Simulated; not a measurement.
# How the conductance of NiSi2/Si/NiSi2 changes with thickness, part 3 of 6

Aim: the conductance of NiSi2/Si/NiSi2 junctions as the barrier thickens. Both electrodes are NiSi2 fluorite(111) turned by 180 degrees (type B); the barrier is Si diamond(111) (whole bilayers). In the first transport cell, after relaxation, the nearest pair of electrode and barrier is Si–Si at 2.37 Å, along the normal, at the lower face and Si–Si at 2.37 Å, along the normal, at the upper one. All share a net of side 3.84 Å, which strains the lower electrode by +0.0 % and the barrier by -0.7 %, against typed lattice constants near PBE's. The first steps treat the bulk electrodes alone.

PBE DFT, plane waves, PAW files (the session's first sound run).

So far. Step 3 (Relaxation): The largest force component on a free atom ends at 0.035 eV/Å. The work functions of the outer faces are 5.39 and 5.39 eV.

### Step 4. The open system: T(E)

This step: PBE DFT, plane waves, PAW files; ballistic transmission by layer matching between semi-infinite leads.

System of this step: NiSi2/Si/NiSi2. The cell holds 56 atoms: 40 Si and 16 Ni. Cell: a = 3.840 Å, b = 3.840 Å, c = 76.667 Å, α = 90.0°, β = 90.0°, γ = 120.0°. Regions: left electrode, 25 atoms (17 Si and 8 Ni); barrier, 6 atoms (6 Si); right electrode, 25 atoms (17 Si and 8 Ni). Vacuum lies along c.

The relaxed core is set between ideal electrode layers (this cell holds 6 atomic planes between the electrodes; where that differs from the relaxed slab, whole periods were copied in or cut out without a new relaxation), which the solver continues as semi-infinite leads. A wide energy window on a coarse mesh (12×12) shows where the Fermi level lies against the barrier's bands; the projected density of states shows how far the metals' states reach in.

The input, input.yaml:

```yaml
crystal:
  lattice:
    - [3.84, 0.0, 0.0]
    - [-1.92, 3.3255375505, 0.0]
    - [0.0, 0.0, 76.6672800477]
  atoms:
    - { symbol: Si, position: [0.0, 0.0, 0.0913036173] }
    - { symbol: Si, position: [0.33333333, 0.66666667, 0.1116736778] }
    - { symbol: Ni, position: [0.0, 0.0, 0.1221150943] }
    - { symbol: Si, position: [0.66666667, 0.33333333, 0.1325565108] }
    - { symbol: Si, position: [0.0, 0.0, 0.1529265713] }
    - { symbol: Ni, position: [0.66666667, 0.33333333, 0.1633679877] }
    - { symbol: Si, position: [0.33333333, 0.66666667, 0.1738094042] }
    - { symbol: Si, position: [0.66666667, 0.33333333, 0.1941794647] }
    - { symbol: Ni, position: [0.33333333, 0.66666667, 0.2046208811] }
    - { symbol: Si, position: [0.0, 0.0, 0.2150622976] }
    - { symbol: Si, position: [0.33333333, 0.66666667, 0.2354323581] }
    - { symbol: Ni, position: [0.0, 0.0, 0.2458737746] }
    - { symbol: Si, position: [0.66666667, 0.33333333, 0.256315191] }
    - { symbol: Si, position: [0.0, 0.0, 0.2766852515] }
    - { symbol: Ni, position: [0.66666667, 0.33333333, 0.287126668] }
    - { symbol: Si, position: [0.33333333, 0.66666667, 0.2975680844] }
    - { symbol: Si, position: [0.66666667, 0.33333333, 0.3179381449] }
    - { symbol: Ni, position: [0.33333333, 0.66666667, 0.3283795614] }
    - { symbol: Si, position: [0.0, 0.0, 0.3388209778] }
    - { symbol: Si, position: [0.33333333, 0.66666667, 0.3591910384] }
    - { symbol: Ni, position: [0.0, 0.0, 0.3696324548] }
    - { symbol: Si, position: [0.66666667, 0.33333333, 0.3800738713] }
    - { symbol: Si, position: [0.0, 0.0, 0.4004439318] }
    - { symbol: Ni, position: [0.66666667, 0.33333333, 0.4108853482] }
    - { symbol: Si, position: [0.33333333, 0.66666667, 0.4225063407] }
    - { symbol: Si, position: [0.33333333, 0.66666667, 0.4534422834] }
    - { symbol: Si, position: [0.66666667, 0.33333333, 0.4638265245] }
    - { symbol: Si, position: [0.66666667, 0.33333333, 0.494740053] }
    - { symbol: Si, position: [0.0, 0.0, 0.5052597663] }
    - { symbol: Si, position: [0.0, 0.0, 0.536173278] }
    - { symbol: Si, position: [0.33333333, 0.66666667, 0.5465575551] }
    - { symbol: Si, position: [0.33333333, 0.66666667, 0.5774935415] }
    - { symbol: Ni, position: [0.0, 0.0, 0.5891146518] }
    - { symbol: Si, position: [0.66666667, 0.33333333, 0.5995560682] }
    - { symbol: Si, position: [0.0, 0.0, 0.6199261287] }
    - { symbol: Ni, position: [0.66666667, 0.33333333, 0.6303675452] }
    - { symbol: Si, position: [0.33333333, 0.66666667, 0.6408089616] }
    - { symbol: Si, position: [0.66666667, 0.33333333, 0.6611790222] }
    - { symbol: Ni, position: [0.33333333, 0.66666667, 0.6716204386] }
    - { symbol: Si, position: [0.0, 0.0, 0.6820618551] }
    - { symbol: Si, position: [0.33333333, 0.66666667, 0.7024319156] }
    - { symbol: Ni, position: [0.0, 0.0, 0.712873332] }
    - { symbol: Si, position: [0.66666667, 0.33333333, 0.7233147485] }
    - { symbol: Si, position: [0.0, 0.0, 0.743684809] }
    - { symbol: Ni, position: [0.66666667, 0.33333333, 0.7541262254] }
    - { symbol: Si, position: [0.33333333, 0.66666667, 0.7645676419] }
    - { symbol: Si, position: [0.66666667, 0.33333333, 0.7849377024] }
    - { symbol: Ni, position: [0.33333333, 0.66666667, 0.7953791189] }
    - { symbol: Si, position: [0.0, 0.0, 0.8058205353] }
    - { symbol: Si, position: [0.33333333, 0.66666667, 0.8261905958] }
    - { symbol: Ni, position: [0.0, 0.0, 0.8366320123] }
    - { symbol: Si, position: [0.66666667, 0.33333333, 0.8470734287] }
    - { symbol: Si, position: [0.0, 0.0, 0.8674434892] }
    - { symbol: Ni, position: [0.66666667, 0.33333333, 0.8778849057] }
    - { symbol: Si, position: [0.33333333, 0.66666667, 0.8883263222] }
    - { symbol: Si, position: [0.66666667, 0.33333333, 0.9086963827] }
kpoints:
  mp_grid: { grid: [8, 8, 1] }
scf:
  occupations: { method: fermi_dirac, width: 0.1 }
  max_iter: 150
hamiltonian:
  xc: pbe
output:
  transmission:
    kmesh: [12, 12]
    e_range: [-2, 3]
    de: 0.1
    leads: [[10, 13], [42, 45]]
  dos: { projected: true, e_range: [-6, 5], de: 0.05 }
  write_potential: true
  write_density: true
  volumetric_format: npy
  elf: true
```

Launch:

```
$ dft run input.yaml --threads 8 --pin off --max-ram 24576MiB --backend cpu --events-out ev --progress --plain --runs-dir out
```

Numbers of over 12 decimals in the logs are rounded to 6 here.

Log:

```text
Warning: the atoms were moved onto the symmetric positions of the space group found under crystal.symmetry.tolerance 1.0e-5 (fractional; no operation is sought that the atoms, as they stand in a round, miss by more than twice it, and no atom is moved by as much as it), and the run uses the moved positions. Before a round's move an operation carried an atom to 1.33e-5 Å from where it should land, the largest such dist [...]
[...]
Crystal: 56 atoms, lattice volume = 979.046 Å³
Basis set: ecut = 420 eV, 19073 PW (Γ)
Bands: 280, of which v1, the nominal top of the filled ones, is band 224 counted from 1 (223 counted from 0)
Symmetry: 12 space group operations
[...]
k-points: 10 of 64
[...]
SCF iter   1: F=—  HF=-118882.157049 eV  |F-HF|=—  |Δ(HF+E_count)|=         —  Δρ=1.27e-2  dr2=2.04e1  ethr=1.77e-3  ⟨swp⟩=8.5  Hψ=14002  notcnv=0  defer=109
[...]
SCF iter  11: F=-118881.844471 eV  HF=-118881.844471 eV  |F-HF|=1.23e-8  |Δ(HF+E_count)|=   1.73e-8  Δρ=9.48e-7  dr2=1.59e-8  ethr=2.23e-11  ⟨swp⟩=17.1  Hψ=11079  notcnv=0
SCF 1 converged in 11 iterations: F = -118881.844471 eV  dr2 = 1.59e-8
[...]
transmission: 121 of 1159 steps passed
transmission: 243 of 1159 steps passed
[...]
transmission: 1159 of 1159 steps passed
WARN: The output density's exchange-correlation potential varies sharply where the density is thin. Do not read a vacuum level from v_tot or v_xc, or from such a field of the output density. On a cell that repeats whose density bears no net charge and no dipole along the vacuum's axis use v_es (v_loc + v_h of the components); under efield.dipole_correction with no amplitude use v_es + v_field, which holds any externa [...]
SCF converged after 11 iterations
Free energy (F): -118881.844471 eV
[...]
Internal energy: -118881.336717 eV  (E = F + TS)
E sigma→0 (E₀):  -118881.590594 eV
Entropy (-TS):   -0.507754 eV (-9.067 meV/atom)
Fermi energy:    8.580791 eV
[...]
--- Band table (eV; the first three rows and the last of 10) ---
  k-point 0: bands = [... 220 lower, 9.6658, 9.8070, 9.8440, 9.8440, 9.8477, 9.8477, 9.8535, 10.0217, ... 52 higher]
  k-point 1: bands = [... 220 lower, 9.2356, 9.3485, 9.3685, 9.4381, 9.4436, 9.4822, 9.4997, 9.5869, ... 52 higher]
  k-point 2: bands = [... 220 lower, 8.4228, 8.4633, 8.4924, 8.5935, 8.6199, 8.7639, 8.7757, 8.8251, ... 52 higher]
  k-point 9: bands = [... 220 lower, 6.9910, 7.2719, 7.2719, 7.6538, 7.6687, 7.9984, 7.9984, 8.9705, ... 52 higher]
--- Transmission ---
  basis      : 109 plane waves across, 61 finite elements along
  points     : 19, standing for a mesh of 12 x 12
  energies   : 51 from -2.000000 to 3.000000 eV about the Fermi level, 0.100000 eV apart; the leads are filled to 0.000000 eV, and channels, transmission and decay are at 0.000000 eV
  crystal 0  : Si2Ni1, at the sites [10, 13], period 3.1627 Å, over 25.30 Å; its Hamiltonian steps by up to 7.4 meV
    offset         : up to 0.0000 Å between an atom of the period and one for which it stands
    channels       : 1.159722e0 a spin
    conductance    : none, the energies end too early or step too widely for 300 K: set another output.transmission.e_range or a lower de, or, where they end at an eighth of basis.ecutwfc, a higher one
    slowest decay  : 0.0810 /Å at (0.2500, 0.1667)
[...]
channels       : 1.159722e0 a spin
[...]
slowest decay  : 0.0810 /Å at (0.2500, 0.1667)
  junction   : crystal 0 to crystal 1, 20.43 to 56.24 Å
    transmission   : 1.265942e-1 a spin
[...]
```

Wall time 2.5 min (8 threads of Arm Neoverse V2, shared host); peak memory 12 GiB.

The column dr2 measures how far the density is from self-consistency, as an energy; F and HF (Harris–Foulkes) agree once it is small.

This step gave:

- free energy: -118881.8445 eV
- Fermi energy: 8.581 eV
- level to which the leads are filled: 0 eV from the Fermi level
- transmission at the Fermi level (a spin, zone mean): 0.1266
- channels of the lower lead: 1.160
- channels of the upper lead: 1.160
- potential step in the lower lead: 7.4 meV
- potential step in the upper lead: 7.4 meV

One spin. Transmission, zone mean against energy, zero at the Fermi level:

energy (eV), transmission, zone mean and a bar:
```
    -2.00       0.60 ###############
    -1.90       0.70 #################
    -1.70       0.43 ##########
    -1.60       0.36 ########
    -1.50       0.44 ###########
    -1.30       0.22 #####
    -1.20       0.15 ###
    -1.10       0.23 #####
    -0.90       0.20 ####
    -0.80       0.18 ####
    -0.60       0.09 #
    -0.50       0.07 #
    -0.40       0.06 #
    -0.20       0.09 #
    -0.10       0.09 ##
     0.00       0.13 ##
     0.20       0.08 #
     0.30       0.06 #
     0.40       0.08 #
     0.60       0.06 #
     0.70       0.06 #
     0.80       0.04 
     1.00       0.12 ##
     1.10       0.13 ##
     1.20       0.20 ####
     1.40       0.33 ########
     1.50       0.32 #######
     1.60       0.23 #####
     1.80       0.13 ##
     1.90       0.28 ######
     2.10       0.80 ####################
     2.20       0.89 ######################
     2.30       0.98 #########################
     2.50       1.01 #########################
     2.60       1.07 ###########################
     2.70       1.19 ##############################
     2.90       1.13 #############################
     3.00       1.12 ############################
```

One spin. Table of open channels, zone mean, lower lead = upper lead by energy, zero at the Fermi level:

```tsv
energy (eV)	open channels, zone mean, lower lead = upper lead
-2.00	1.88
-1.80	1.84
-1.50	1.59
-1.30	1.31
-1.00	1.02
-0.80	1.02
-0.60	0.854
-0.30	0.701
-0.10	1.03
0.00	1.16
0.10	1.12
0.40	1.37
0.60	1.63
0.90	1.92
1.10	2.13
1.30	1.55
1.60	1.03
1.80	0.674
2.00	1.33
2.30	2.92
2.50	2.81
2.80	3.25
3.00	2.75
```

Transmission over k1 and k2. At 0.0000 eV from the Fermi level; zeros and values more than six decades under the largest are shown at that floor.

log10 of the mean of each cell; the least values stand at a floor. Values, 12 rows by 12 columns:
```
-3.4 -2.6 -2.4 -6.0 -6.0 -2.4 -2.6 -3.4 -5.0 -6.0 -6.0 -5.0
-4.9 -2.4 -1.7 -1.0 -3.9 -1.0 -1.7 -2.4 -4.9 -6.0 -6.0 -6.0
-6.0 -6.0 -1.0 -0.9 -0.5 -0.5 -0.9 -1.0 -6.0 -6.0 -6.0 -6.0
-4.9 -6.0 -3.9 -0.5 -0.5 -0.1 -0.5 -0.5 -3.9 -6.0 -4.9 -5.0
-3.4 -2.4 -1.0 -0.5 -0.1  0.0  0.0 -0.1 -0.5 -1.0 -2.4 -3.4
-3.6 -2.6 -1.7 -0.9 -0.5  0.0 -2.3  0.0 -0.5 -0.9 -1.7 -2.6
-3.4 -3.4 -2.4 -1.0 -0.5 -0.1  0.0  0.0 -0.1 -0.5 -1.0 -2.4
-4.9 -5.0 -4.9 -6.0 -3.9 -0.5 -0.5 -0.1 -0.5 -0.5 -3.9 -6.0
-6.0 -6.0 -6.0 -6.0 -6.0 -1.0 -0.9 -0.5 -0.5 -0.9 -1.0 -6.0
-4.9 -6.0 -6.0 -6.0 -4.9 -2.4 -1.7 -1.0 -3.9 -1.0 -1.7 -2.4
-3.4 -5.0 -6.0 -6.0 -5.0 -3.4 -2.6 -2.4 -6.0 -6.0 -2.4 -2.6
-3.6 -3.4 -4.9 -6.0 -4.9 -3.4 -3.6 -3.4 -4.9 -6.0 -4.9 -3.4
```
Columns: k1 (b1) from -0.5 to 0.417; rows upwards: k2 (b2) from -0.5 to 0.417.

Open channels of the lower lead over k1 and k2. At 0.0000 eV from the Fermi level.

Values, 12 rows by 12 columns:
```
1.00 1.00 1.00 0.00 0.00 1.00 1.00 1.00 1.00 0.00 0.00 1.00
1.00 1.00 1.00 2.00 1.00 2.00 1.00 1.00 1.00 0.00 0.00 0.00
0.00 0.00 2.00 3.00 2.00 2.00 3.00 2.00 0.00 0.00 0.00 0.00
1.00 0.00 1.00 2.00 3.00 1.00 3.00 2.00 1.00 0.00 1.00 1.00
1.00 1.00 2.00 2.00 1.00 2.00 2.00 1.00 2.00 2.00 1.00 1.00
1.00 1.00 1.00 3.00 3.00 2.00 2.00 2.00 3.00 3.00 1.00 1.00
1.00 1.00 1.00 2.00 2.00 1.00 2.00 2.00 1.00 2.00 2.00 1.00
1.00 1.00 1.00 0.00 1.00 2.00 3.00 1.00 3.00 2.00 1.00 0.00
0.00 0.00 0.00 0.00 0.00 2.00 3.00 2.00 2.00 3.00 2.00 0.00
1.00 0.00 0.00 0.00 1.00 1.00 1.00 2.00 1.00 2.00 1.00 1.00
1.00 1.00 0.00 0.00 1.00 1.00 1.00 1.00 0.00 0.00 1.00 1.00
1.00 1.00 1.00 0.00 1.00 1.00 1.00 1.00 1.00 0.00 1.00 1.00
```
Columns: k1 (b1) from -0.5 to 0.417; rows upwards: k2 (b2) from -0.5 to 0.417.

Projected DOS an atom over height of the atomic layer and energy from the Fermi level. Layers: Si Si Ni Si Si Ni Si Si Ni Si Si Ni Si Si Ni Si Si Ni Si Si Ni Si Si Ni Si Si Si Si Si Si Si Si Ni Si Si Ni Si Si Ni Si Si Ni Si Si Ni Si Si Ni Si Si Ni Si Si Ni Si Si; projections on atoms miss part of the total, and the computed bands can run out at the top of the range; a column is the mean of 4 neighbouring layers, the last of those left over.

Ten even steps from '0' (0.07 states/eV) to '9' (2.90 states/eV), each cell a mean:
```
00000000000000
00000000000000
11000011000011
11011111111011
11111111111111
11111111111111
10000011000001
11011100111011
01111000011110
10000000000001
00000000000000
00000111100000
11000111100011
21111211211112
21211511511212
32422611622423
45955611655954
22322311322322
22322311322322
23433200233432
11211100111211
00010000001000
```
Columns: height of the atomic layer (Å) from 8.77 to 67.9 (not evenly spaced); rows upwards: energy from the Fermi level (eV) from -6 to 5.

ELF in the ca plane at fractional y = 0.333, with atoms of Si and Ni within 0.2 Å of it. It is the smooth field of the valence electrons, not physical close to the nuclei.

Ten even steps from '0' (0.00) to '9' (0.80), each cell a mean:
```
00000000000012455443345678766543334566788654
00000000000000122211113786567523332477568742
00000000000000001000003554359524752486334541
00000000000000000000003544459535753486344531
00000000000000111111113776468523432487457742
00000000000012344433334688766543234566788753
00000000000125788766666556544566566554555566
00000000000247999888886433333467776443333467
00000000000257999988886433333467776433333468
00000000000135788766766555544566666544555566
```
Columns run along c (16.0 Å, from fractional 0.01 to 0.22 of the cell), rows up along a (3.8 Å). Atoms in or near the plane, at fractional coordinates: Si at (0.13, 0.67), Ni at (0.16, 0.67), Si at (0.19, 0.67).

Valence density in the ca plane at fractional y = 0.333, with atoms of Si and Ni within 0.2 Å of it. It is the smooth field of the valence electrons, not physical close to the nuclei.

Ten steps, logarithmic in the rise over the least value, from '0' (0 e/Å³) to '9' (39 e/Å³), each cell a mean:
```
00000000000000000000001111111111111111111110
00000000000000000000000111111123542111111100
00000000000000000000000110011137973111001100
00000000000000000000000110011137984111001100
00000000000000000000000111111124642111111100
00000000000000000000000111111111211111111110
00000000000000000000011111100011111000011111
00000000000000000111111111000011111000011111
00000000000000000111111111000011111000011111
00000000000000000000111111000011111000011111
```
Columns run along c (16.0 Å, from fractional 0.01 to 0.22 of the cell), rows up along a (3.8 Å). Atoms in or near the plane, at fractional coordinates: Si at (0.13, 0.67), Ni at (0.16, 0.67), Si at (0.19, 0.67).

Electrostatic potential energy in the ca plane at fractional y = 0.333, with atoms of Si and Ni within 0.2 Å of it. With pseudopotentials it is smooth inside the atoms' cores, unlike the true potential.

Ten even steps from '0' (-51 eV) to '9' (12 eV), each cell a mean:
```
99888899999999999999999988889998889998888999
98643689999999999999999863368974258985347899
87300279999999999999999720037840016862004899
87300279999999999999999720037840006861003899
88632589999999999999999852368873147985236899
99877899999999999999999987789998789998778999
99999999999999999999999999999999999999999999
99999989999988889999988999999889988899999888
99999989999988889999988899999889988899999888
99999999999999999999999999999999999999999999
```
Columns run along c (16.0 Å, from fractional 0.48 to 0.69 of the cell; values clipped at the 3rd and 97th percentile), rows up along a (3.8 Å). Atoms in or near the plane, at fractional coordinates: Si at (0.49, 0.67), Si at (0.60, 0.67), Ni at (0.63, 0.67), Si at (0.66, 0.67).

At the Fermi level the transmission is 0.13, as a zone mean for one spin on this coarse mesh. At the Fermi level the layers of this cell's barrier hold from 0.049 to 0.11 states an eV and atom. In the worse lead the potential repeats within 7.4 meV, which the program lets pass.

(Part 3 of 6 ends here.)

[Logs are printed without paths, hosts, clocks, repeated set-up lines and the standing remarks that a program may print on its own settings, such as how far it seeks lower states.]

[Hosts, paths, dates, database ids (printed as entryN), source tags and the programs' standing remarks are cut or masked in the printed files.]
